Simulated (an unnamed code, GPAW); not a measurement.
# Ballistic transport through graphene, current along armchair, 1 cells wide; Cl on top of one C, which is raised by 0.35 Å, cheap and dear, part 3 of 4

How well does graphene, current along armchair, 1 cells wide; Cl on top of one C, which is raised by 0.35 Å conduct at low bias, and how far do basis and functional move the answer?

GPAW 26.7.0 and the unnamed code; unnamed-code plane waves; Landauer transmission by layers, zero bias; PAW set soft_1 (the session's first sound run).

So far, conductance (G₀): step 3 (GPAW, dzp) 0.00685.

## (4) Single-zeta polarised basis

Level of this step: GPAW LCAO, PAW setups; Landauer transmission from Green's functions with principal layers (ASE), zero bias (GPAW).

One radial function a shell plus polarisation makes the matrices smaller; the question is what that costs.

Contents of run.py:

```python
import json
import numpy as np
from ase import Atoms
from ase.transport.calculators import TransportCalculator
from gpaw import GPAW, FermiDirac
from gpaw.lcao.tools import get_lcao_hamiltonian
from scipy.linalg import eigh

# The junction with lead layers at both ends, along the third cell vector
device = Atoms(
    ['C', 'C', 'C', 'C', 'C', 'C', 'C', 'C', 'C', 'C', 'C', 'C', 'C', 'C', 'C', 'C', 'Cl', 'C', 'C', 'C', 'C', 'C', 'C', 'C', 'C', 'C', 'C', 'C', 'C', 'C', 'C', 'C', 'C'],
    positions=[
        [0.00000, 6.00000, 0.35514],
        [0.00000, 6.00000, 1.77528],
        [1.23000, 6.00000, 2.48556],
        [1.23000, 6.00000, 3.90570],
        [0.00000, 6.00000, 4.61599],
        [0.00000, 6.00000, 6.03613],
        [1.23000, 6.00000, 6.74641],
        [1.23000, 6.00000, 8.16655],
        [0.00000, 6.00000, 8.87683],
        [0.00000, 6.00000, 10.29697],
        [1.23000, 6.00000, 11.00725],
        [1.23000, 6.00000, 12.42739],
        [0.00000, 6.00000, 13.13768],
        [0.00000, 6.00000, 14.55782],
        [1.23000, 6.00000, 15.26810],
        [1.23000, 6.35000, 16.68824],
        [1.23000, 8.25000, 16.68824],
        [0.00000, 6.00000, 17.39852],
        [0.00000, 6.00000, 18.81866],
        [1.23000, 6.00000, 19.52894],
        [1.23000, 6.00000, 20.94908],
        [0.00000, 6.00000, 21.65937],
        [0.00000, 6.00000, 23.07951],
        [1.23000, 6.00000, 23.78979],
        [1.23000, 6.00000, 25.20993],
        [0.00000, 6.00000, 25.92021],
        [0.00000, 6.00000, 27.34035],
        [1.23000, 6.00000, 28.05063],
        [1.23000, 6.00000, 29.47077],
        [0.00000, 6.00000, 30.18106],
        [0.00000, 6.00000, 31.60120],
        [1.23000, 6.00000, 32.31148],
        [1.23000, 6.00000, 33.73162]],
    cell=[[2.46, 0.0, 0.0], [0.0, 12.0, 0.0], [0.0, 0.0, 34.08676]],
    pbc=True,
    magmoms=[0.0, 0.0, 0.0, 0.0, 0.0, 0.0, 0.0, 0.0, 0.0, 0.0, 0.0, 0.0, 0.5, 0.0, 0.0, 0.0, 0.0, 0.0, 0.0, 0.0, 0.0, 0.0, 0.0, 0.0, 0.0, 0.0, 0.0, 0.0, 0.0, 0.0, 0.0, 0.0, 0.0])

# One principal layer of the lead: the first 8 atoms of the device
lead = Atoms(
    ['C', 'C', 'C', 'C', 'C', 'C', 'C', 'C'],
    positions=[
        [0.00000, 6.00000, 0.35514],
        [0.00000, 6.00000, 1.77528],
        [1.23000, 6.00000, 2.48556],
        [1.23000, 6.00000, 3.90570],
        [0.00000, 6.00000, 4.61599],
        [0.00000, 6.00000, 6.03613],
        [1.23000, 6.00000, 6.74641],
        [1.23000, 6.00000, 8.16655]],
    cell=[[2.46, 0.0, 0.0], [0.0, 12.0, 0.0], [0.0, 0.0, 8.52169]],
    pbc=True,
    magmoms=[0.0, 0.0, 0.0, 0.0, 0.0, 0.0, 0.0, 0.0])

settings = dict(mode='lcao', basis='szp(dzp)', xc='PBE', h=0.2,
                occupations=FermiDirac(0.1), maxiter=250,
                mixer=dict(beta=0.05, nmaxold=8, weight=100.0),
                convergence=dict(density=0.0001))
energies = np.arange(-1, 1 + 1e-9, 0.05)
eta = 0.001
n1, n2 = 45, 1
# k and -k transmit alike, so half of the mesh across the current serves
mesh = [(i, j) for i in range(n1) for j in range(n2) if (i, j) <= (-i % n1, -j % n2)]
weights = np.array([1 if (i, j) == (-i % n1, -j % n2) else 2 for i, j in mesh]) / (n1 * n2)

# [... helper functions left out ...]
fermi_lead = ground_state(lead, (17, 1, 8), 'lead.txt')
fermi_device = ground_state(device, (17, 1, 2), 'device.txt')
# [... loop over the mesh left out, but for ...]
        # Shift the lead onto the potential of the device's first layer
        shift = ((H[:, 0, 0] - H0[:, 0, 0]) / S0[0, 0]).real.mean()
# [...]
kT = 8.617333e-5 * 200
bias = [0.1, 0.2, 0.5, 1.0]
# [... integrals and printing left out ...]
```

Run with:

```bash
> OMP_NUM_THREADS=1 OPENBLAS_NUM_THREADS=1 python run.py
```

The program printed:

```text
basis functions: device 297, principal layer 72
Fermi level: lead -3.4788 eV, device -3.1993 eV; lead shifted by 0.0289 eV
largest coupling past the next layer 5.35e-15 eV, largest misfit of the first layer 0.021 eV
  E-E_F (eV)   T up        T down      channels up  channels down
    -1.000    1.8717e-02  1.8718e-02    0.3556    0.3556
    -0.950    1.7625e-02  1.7640e-02    0.3111    0.3111
    -0.900    1.6821e-02  1.6846e-02    0.2667    0.2667
    -0.850    1.6106e-02  1.6128e-02    0.2667    0.2667
    -0.800    1.5220e-02  1.5227e-02    0.2667    0.2667
    -0.750    1.4467e-02  1.4460e-02    0.2222    0.2222
    -0.700    1.4061e-02  1.4060e-02    0.2222    0.2222
    -0.650    1.3545e-02  1.3543e-02    0.2222    0.2222
    -0.600    1.1698e-02  1.1721e-02    0.1778    0.1778
    -0.550    1.0930e-02  1.0930e-02    0.1778    0.1778
    -0.500    1.0413e-02  1.0392e-02    0.1333    0.1333
    -0.450    1.0288e-02  1.0269e-02    0.1333    0.1333
    -0.400    1.0021e-02  9.9992e-03    0.1333    0.1333
    -0.350    9.4574e-03  9.4253e-03    0.1333    0.1333
    -0.300    7.8540e-03  7.8239e-03    0.1333    0.1333
    -0.250    4.7332e-03  4.7362e-03    0.0444    0.0444
[...]
0.650    2.1983e-02  2.2270e-02    0.1778    0.1778
     0.700    2.4368e-02  2.4691e-02    0.2222    0.2222
     0.750    2.6474e-02  2.6852e-02    0.2222    0.2222
     0.800    2.8383e-02  2.8821e-02    0.2222    0.2222
     0.850    3.1663e-02  3.2085e-02    0.2667    0.2667
     0.900    3.4870e-02  3.5305e-02    0.2667    0.2667
     0.950    3.7784e-02  3.8259e-02    0.2667    0.2667
     1.000    4.0488e-02  4.1016e-02    0.2667    0.2667
conductance at 200 K: 0.0055777 G0 a cell; thermopower -1.918 uV/K
current from the zero-bias T(E) at 0.1 V: 0.043067 uA
current from the zero-bias T(E) at 0.2 V: 0.085918 uA
current from the zero-bias T(E) at 0.5 V: 0.21653 uA
current from the zero-bias T(E) at 1.0 V: 0.59859 uA
```

This step gave:

| Item | Value |
| --- | --- |
| conductance | 0.005578 G₀ |
| largest coupling past the next principal layer | 5.35e-15 eV |
| largest misfit of the first principal layer | 0.02094 eV |
| shift that aligns the lead | 0.02893 eV |
| basis functions of the junction | 297 |
| basis functions of a principal layer | 72 |
| transmission at the Fermi level, spin up | 0.005615 |
| transmission at the Fermi level, spin down | 0.005674 |

Each spin. Transmission, zone mean against energy, zero at the Fermi level:

```csv
energy (eV),"T, spin up","T, spin down"
-1.000,0.0187,0.0187
-0.900,0.0168,0.0168
-0.800,0.0152,0.0152
-0.700,0.0141,0.0141
-0.600,0.0117,0.0117
-0.500,0.0104,0.0104
-0.450,0.0103,0.0103
-0.350,0.00946,0.00943
-0.250,0.00473,0.00474
-0.150,0.00504,0.00506
-0.050,0.00538,0.00543
0.000,0.00561,0.00567
0.050,0.00553,0.00562
0.150,0.00602,0.00613
0.250,0.00639,0.00654
0.350,0.00940,0.00948
0.450,0.0142,0.0143
0.500,0.0157,0.0159
0.600,0.0192,0.0195
0.700,0.0244,0.0247
0.800,0.0284,0.0288
0.900,0.0349,0.0353
1.000,0.0405,0.0410
```

Crossings of the lead's bands, unfolded to its shortest repeat. The open channels, zone mean by energy, zero at the Fermi level:

```csv
energy (eV),"channels, spin up","channels, spin down"
-1.000,0.356,0.356
-0.950,0.311,0.311
-0.900,0.267,0.267
-0.850,0.267,0.267
-0.800,0.267,0.267
-0.750,0.222,0.222
-0.700,0.222,0.222
-0.600,0.178,0.178
-0.550,0.178,0.178
-0.500,0.133,0.133
-0.450,0.133,0.133
-0.400,0.133,0.133
-0.350,0.133,0.133
-0.300,0.133,0.133
-0.250,0.0444,0.0444
-0.200,0.0444,0.0444
-0.150,0.0444,0.0444
-0.100,0.0444,0.0444
-0.050,0.0444,0.0444
0.000,0.0444,0.0444
0.050,0.0444,0.0444
0.100,0.0444,0.0444
0.150,0.0444,0.0444
0.200,0.0444,0.0444
0.250,0.0444,0.0444
0.300,0.0444,0.0444
0.350,0.133,0.133
0.400,0.133,0.133
0.450,0.133,0.133
0.500,0.133,0.133
0.550,0.133,0.133
0.600,0.178,0.178
0.700,0.222,0.222
0.750,0.222,0.222
0.800,0.222,0.222
0.850,0.267,0.267
0.900,0.267,0.267
0.950,0.267,0.267
1.000,0.267,0.267
```

Not self-consistent under bias; the bias window is split evenly. The current through one cell, from the zero-bias transmission by bias:

```csv
bias (V),"current through one cell, from the zero-bias transmission (μA)"
0.100,0.0431
0.200,0.0859
0.500,0.217
1.000,0.599
```

At the Fermi level; k in fractions of b1, b2. k resolved, by row:

```csv
k1,k2,weight,t_up,t_dn
0,0,0.02222,5.83e-14,5.83e-14
0.02222,0,0.04444,6.10e-14,6.10e-14
0.04444,0,0.04444,7.00e-14,7.00e-14
0.06667,0,0.04444,8.86e-14,8.86e-14
0.08889,0,0.04444,1.24e-13,1.24e-13
0.1111,0,0.04444,1.82e-13,1.83e-13
0.1333,0,0.04444,4.24e-13,4.26e-13
0.1556,0,0.04444,9.36e-13,9.40e-13
0.1778,0,0.04444,2.71e-12,2.73e-12
0.2,0,0.04444,1.09e-11,1.10e-11
0.2222,0,0.04444,6.88e-11,6.98e-11
0.2444,0,0.04444,9.60e-10,9.89e-10
0.2667,0,0.04444,2.87e-7,3.54e-7
0.2889,0,0.04444,1.16e-7,1.12e-7
0.3111,0,0.04444,6.03e-7,5.99e-7
0.3333,0,0.04444,0.1263,0.1276
0.3556,0,0.04444,9.00e-6,1.05e-4
0.3778,0,0.04444,1.07e-9,9.24e-9
0.4,0,0.04444,1.56e-14,9.07e-14
0.4222,0,0.04444,9.11e-21,5.41e-20
0.4444,0,0.04444,2.13e-21,1.02e-20
0.4667,0,0.04444,2.65e-21,1.08e-20
0.4889,0,0.04444,2.56e-21,1.01e-20
```

The conductance, 0.00558 G₀, lies 19 % below that of the dzp run.

## (5) GPAW, sz: basis = "sz(dzp)"

One function for each valence shell of the setup, as for a first survey of a large system.

Changes to run.py since step 4:

```diff
@@ -65,3 +65,3 @@
 
-settings = dict(mode='lcao', basis='szp(dzp)', xc='PBE', h=0.2,
+settings = dict(mode='lcao', basis='sz(dzp)', xc='PBE', h=0.2,
                 occupations=FermiDirac(0.1), maxiter=250,
```

The program printed:

```text
basis functions: device 132, principal layer 32
Fermi level: lead -3.9672 eV, device -3.6624 eV; lead shifted by 0.0264 eV
largest coupling past the next layer 4.57e-15 eV, largest misfit of the first layer 0.028 eV
  E-E_F (eV)   T up        T down      channels up  channels down
    -1.000    1.6558e-02  1.6497e-02    0.3111    0.3111
    -0.950    1.5544e-02  1.5502e-02    0.2667    0.2667
    -0.900    1.4951e-02  1.4909e-02    0.2667    0.2667
[...]
0.950    3.9878e-02  4.0412e-02    0.2667    0.2667
     1.000    4.3173e-02  4.3758e-02    0.2667    0.2667
conductance at 200 K: 0.0056009 G0 a cell; thermopower -2.36 uV/K
current from the zero-bias T(E) at 0.1 V: 0.043228 uA
current from the zero-bias T(E) at 0.2 V: 0.086182 uA
current from the zero-bias T(E) at 0.5 V: 0.21669 uA
current from the zero-bias T(E) at 1.0 V: 0.58595 uA
```

This step gave:

| Item | Value |
| --- | --- |
| conductance | 0.005601 G₀ |
| largest coupling past the next principal layer | 4.57e-15 eV |
| largest misfit of the first principal layer | 0.02785 eV |
| shift that aligns the lead | 0.02637 eV |
| basis functions of the junction | 132 |
| basis functions of a principal layer | 32 |
| transmission at the Fermi level, spin up | 0.005652 |
| transmission at the Fermi level, spin down | 0.005697 |

The conductance, 0.00560 G₀, lies 18 % below that of the dzp run.

## (6) LDA in the dzp basis: xc = "LDA"

Back in the dzp basis, the functional changes from PBE to LDA, to set the spread between functionals beside that between bases.

Changes to run.py since step 5:

```diff
@@ -65,3 +65,3 @@
 
-settings = dict(mode='lcao', basis='sz(dzp)', xc='PBE', h=0.2,
+settings = dict(mode='lcao', basis='dzp', xc='LDA', h=0.2,
                 occupations=FermiDirac(0.1), maxiter=250,
```

The program printed:

```text
basis functions: device 429, principal layer 104
Fermi level: lead -1.5336 eV, device -1.5389 eV; lead shifted by 0.0677 eV
largest coupling past the next layer 5.11e-15 eV, largest misfit of the first layer 0.018 eV
  E-E_F (eV)   T up        T down      channels up  channels down
    -1.000    2.1592e-02  2.1606e-02    0.3111    0.3111
    -0.950    2.0839e-02  2.0862e-02    0.2667    0.2667
    -0.900    2.0533e-02  2.0561e-02    0.2667    0.2667
[...]
0.950    3.8832e-02  3.9011e-02    0.2667    0.2667
     1.000    4.2089e-02  4.2280e-02    0.2667    0.2667
conductance at 200 K: 0.00707 G0 a cell; thermopower -3.627 uV/K
current from the zero-bias T(E) at 0.1 V: 0.05478 uA
current from the zero-bias T(E) at 0.2 V: 0.10921 uA
current from the zero-bias T(E) at 0.5 V: 0.27543 uA
current from the zero-bias T(E) at 1.0 V: 0.72858 uA
```

This step gave:

```yaml
conductance: 0.007070 G₀
largest_coupling_past_the_next_principal_layer: 5.11e-15 eV
largest_misfit_of_the_first_principal_layer: 0.01812 eV
shift_that_aligns_the_lead: 0.06768 eV
basis_functions_of_the_junction: 429
basis_functions_of_a_principal_layer: 104
transmission_at_the_fermi_level_spin_up: 0.007034
transmission_at_the_fermi_level_spin_down: 0.007059
```

Each spin. Transmission, zone mean against energy, zero at the Fermi level:

```csv
energy (eV),"T, spin up","T, spin down"
-1.000,0.0216,0.0216
-0.900,0.0205,0.0206
-0.800,0.0189,0.0189
-0.700,0.0178,0.0178
-0.600,0.0156,0.0156
-0.500,0.0134,0.0134
-0.450,0.0134,0.0134
-0.350,0.0129,0.0129
-0.250,0.00676,0.00678
-0.150,0.00639,0.00640
-0.050,0.00680,0.00682
0.000,0.00703,0.00706
0.050,0.00740,0.00744
0.150,0.00757,0.00762
0.250,0.00802,0.00808
0.350,0.00846,0.00853
0.450,0.0147,0.0148
0.500,0.0170,0.0171
0.600,0.0202,0.0203
0.700,0.0252,0.0253
0.800,0.0303,0.0304
0.900,0.0354,0.0356
1.000,0.0421,0.0423
```

The conductance, 0.00707 G₀, lies 3.3 % above that of the dzp run.

## (7) All levels side by side

The series side by side:

```csv
no.,run,conductance (G₀)
1,dzp,0.006847
2,szp,0.005578
3,sz,0.005601
4,dzp LDA,0.007070
```

## (8) The levels side by side

The curves are compared point by point over the common energies.

This step: comparison of transmission over codes and levels; PAW set soft_1 (GPAW 26.7.0).

Ladder, by row:

```csv
step,code,T at the Fermi level (sum over the listed spins),conductance (G0),r.m.s. T(E) from the first,wall time (s),peak memory (GiB),threads
pw-pbe,unnamed code,0.01451,-,0,875.5,4.818,4
dzp,GPAW,0.01363,0.006847,0.003356,-,-,-
szp,GPAW,0.01129,0.005578,0.00599,-,-,-
sz,GPAW,0.01135,0.005601,0.007093,-,-,-
dzp-LDA,GPAW,0.01409,0.00707,0.0024,-,-,-
```

The transmission, zone mean, sum over the listed spins by energy, zero at the Fermi level:

```csv
energy (eV),pw-pbe,dzp,szp,sz,dzp-LDA
-1.000,0.0433,0.0406,0.0374,0.0331,0.0432
-0.850,0.0398,0.0377,0.0322,0.0284,0.0399
-0.700,0.0356,0.0341,0.0281,0.0254,0.0356
-0.550,0.0295,0.0274,0.0219,0.0197,0.0288
-0.450,0.0266,0.0259,0.0206,0.0192,0.0268
-0.300,0.0251,0.0234,0.0157,0.0122,0.0245
-0.150,0.0127,0.0123,0.0101,0.00998,0.0128
0.000,0.0145,0.0136,0.0113,0.0113,0.0141
0.100,0.0209,0.0141,0.0117,0.0118,0.0145
0.150,0.0135,0.0149,0.0121,0.0123,0.0152
0.300,0.0166,0.0160,0.0133,0.0137,0.0165
0.450,0.0267,0.0283,0.0285,0.0294,0.0295
0.550,0.0387,0.0362,0.0342,0.0359,0.0376
0.700,0.0508,0.0485,0.0491,0.0511,0.0505
0.850,0.0684,0.0629,0.0637,0.0653,0.0652
1.000,0.0889,0.0814,0.0815,0.0869,0.0844
```

## (9) Temperature 700, SCF mesh 8×1×2

Temperature enters only through the Fermi window. The SCF mesh sets the Fermi level of the repeated cell.

This step: GPAW LCAO, PAW setups; Landauer transmission from Green's functions with principal layers (ASE), zero bias (GPAW 26.7.0).

Changes to run.py since step 6:

```diff
@@ -65,3 +65,3 @@
 
-settings = dict(mode='lcao', basis='dzp', xc='LDA', h=0.2,
+settings = dict(mode='lcao', basis='dzp', xc='PBE', h=0.2,
                 occupations=FermiDirac(0.1), maxiter=250,
@@ -77,4 +77,4 @@
 # [... helper functions left out ...]
-fermi_lead = ground_state(lead, (17, 1, 8), 'lead.txt')
-fermi_device = ground_state(device, (17, 1, 2), 'device.txt')
+fermi_lead = ground_state(lead, (8, 1, 8), 'lead.txt')
+fermi_device = ground_state(device, (8, 1, 2), 'device.txt')
 # [... loop over the mesh left out, but for ...]
@@ -83,3 +83,3 @@
 # [...]
-kT = 8.617333e-5 * 200
+kT = 8.617333e-5 * 700
 bias = [0.1, 0.2, 0.5, 1.0]
```

The program printed:

```text
basis functions: device 429, principal layer 104
Fermi level: lead -1.2381 eV, device -1.3099 eV; lead shifted by 0.1617 eV
largest coupling past the next layer 5.52e-15 eV, largest misfit of the first layer 0.091 eV
  E-E_F (eV)   T up        T down      channels up  channels down
    -1.000    1.9487e-02  1.9563e-02    0.3556    0.3556
    -0.950    1.8604e-02  1.8658e-02    0.3556    0.3556
    -0.900    1.7876e-02  1.7922e-02    0.3111    0.3111
    -0.850    1.7412e-02  1.7476e-02    0.2667    0.2667
    -0.800    1.7019e-02  1.7084e-02    0.2667    0.2667
    -0.750    1.6447e-02  1.6498e-02    0.2667    0.2667
    -0.700    1.5676e-02  1.5692e-02    0.2667    0.2667
    -0.650    1.5170e-02  1.5177e-02    0.2222    0.2222
    -0.600    1.4810e-02  1.4823e-02    0.2222    0.2222
    -0.550    1.4293e-02  1.4300e-02    0.2222    0.2222
    -0.500    1.2926e-02  1.2967e-02    0.1778    0.1778
    -0.450    1.2248e-02  1.2243e-02    0.1778    0.1778
    -0.400    1.1742e-02  1.1689e-02    0.1333    0.1333
    -0.350    1.1702e-02  1.1636e-02    0.1333    0.1333
    -0.300    1.1598e-02  1.1499e-02    0.1333    0.1333
    -0.250    1.1400e-02  1.1239e-02    0.1333    0.1333
[...]
0.650    1.8458e-02  1.8995e-02    0.1333    0.1333
     0.700    1.9570e-02  2.0275e-02    0.1333    0.1333
     0.750    2.1401e-02  2.2128e-02    0.1778    0.1778
     0.800    2.5114e-02  2.5741e-02    0.1778    0.1778
     0.850    2.7654e-02  2.8399e-02    0.2222    0.2222
     0.900    2.9718e-02  3.0626e-02    0.2222    0.2222
     0.950    3.1517e-02  3.2581e-02    0.2222    0.2222
     1.000    3.4376e-02  3.5412e-02    0.2667    0.2667
conductance at 700 K: 0.0064723 G0 a cell; thermopower 6.268 uV/K
current from the zero-bias T(E) at 0.1 V: 0.0504 uA
current from the zero-bias T(E) at 0.2 V: 0.10236 uA
current from the zero-bias T(E) at 0.5 V: 0.28254 uA
current from the zero-bias T(E) at 1.0 V: 0.68517 uA
```

The run finished with changed settings (temperature = 700 and scf_mesh = [8, 1, 2]); it serves as a test.

Side by side:

```csv
quantity,this run,sound run,difference
conductance (G₀),0.0064723,0.0068469,-3.7e-4
largest coupling past the next principal layer (eV),5.521e-15,5.073e-15,4.5e-16
largest misfit of the first principal layer (eV),0.091242,0.012490,0.0788
shift that aligns the lead (eV),0.16168,0.064274,0.0974
"transmission at the Fermi level, spin up",0.0060709,0.0067577,-6.9e-4
"transmission at the Fermi level, spin down",0.0061763,0.0068734,-7.0e-4
```

The two runs differ clearly in the shift that aligns the lead: 0.162 eV against 0.0643 eV.

[end of part 3 of 4]

[Logs are printed without paths, hosts, clocks, repeated set-up lines and the standing remarks that a program may print on its own settings, such as how far it seeks lower states.]

[Hosts, paths, dates, database ids (printed as entryN), source tags and the programs' standing remarks are cut or masked in the printed files.]
